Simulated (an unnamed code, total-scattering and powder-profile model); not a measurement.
# TiGeBi: G(r) from the structure

Space group P4/nmm (no. 129, origin choice 1), a = 3.7671 Å, c = 8.2646 Å.

```
site  atom    x    y       z
  2c    Bi    0  1/2  0.3768
  2a    Ge  1/2  1/2       0
  2c    Ti    0  1/2  0.7612
```

The structure is made up (other elements in a known structure type) and was relaxed with DFT (PBEsol) in that symmetry; it need not be stable.

Simulated PDF in the usual small-box form: Gaussian pair peaks weighted by bi bj/⟨b⟩² (atomic numbers for X-rays), the baseline −4πρ₀r, resolution damping and a Fourier cut at Qmax. Settings: X-ray weights (bi = Z), Uiso Bi 0.0073, Ge 0.0079, Ti 0.0096 Å², Qmax 27 Å⁻¹, Qdamp 0.06 Å⁻¹, Qbroad 0.02 Å⁻¹, δ₂ 2.5 Å², r up to 10.0 Å.

Q: Where are the maxima of G(r), and which pairs make the first ones?

| maximum (Å) | G (Å⁻²) | heaviest pairs near it |
| --- | --- | --- |
| 2.85 | 1.7 | Bi–Ti 2.898 Å, 4 per Bi on average; Ge–Ti 2.728 Å, 4 per Ge on average; Ge–Ge 2.664 Å, 4 per Ge on average |
| 3.35 | 3.0 | Bi–Bi 3.353 Å, 4 per Bi on average |
| 3.72 | 4.7 | Bi–Bi 3.767 Å, 4 per Bi on average; Bi–Ge 3.639 Å, 4 per Bi on average |

Weights bi bj/⟨b⟩² an atom pair: Bi–Bi 3.30, Bi–Ge 1.27, Bi–Ti 0.88, Ge–Ge 0.49, Ge–Ti 0.34, Ti–Ti 0.23.

Further pairs under 3.3 Å, not among the heaviest above: Bi–Ti 3.177 Å, 1 per Bi.

Maxima of clear prominence from the shortest distance on, r in Å (G in Å⁻²): 2.85 (1.7), 3.35 (3.0), 3.72 (4.7), 5.29 (4.3), 6.29 (3.8), 7.52 (2.8), 8.43 (4.8), 9.11 (1.2), 9.84 (5.2).

Measured cost: 20 s on 4 threads of Arm Neoverse N1, shared host (unnamed code, cell relaxation, PBEsol, TiGeBi, 6 atoms, k-mesh 7×7×3, cutoff 420 eV).

[Logs are printed without paths, hosts, clocks, repeated set-up lines and the standing remarks that a program may print on its own settings, such as how far it seeks lower states.]

[A formula made up here can match a known compound.]
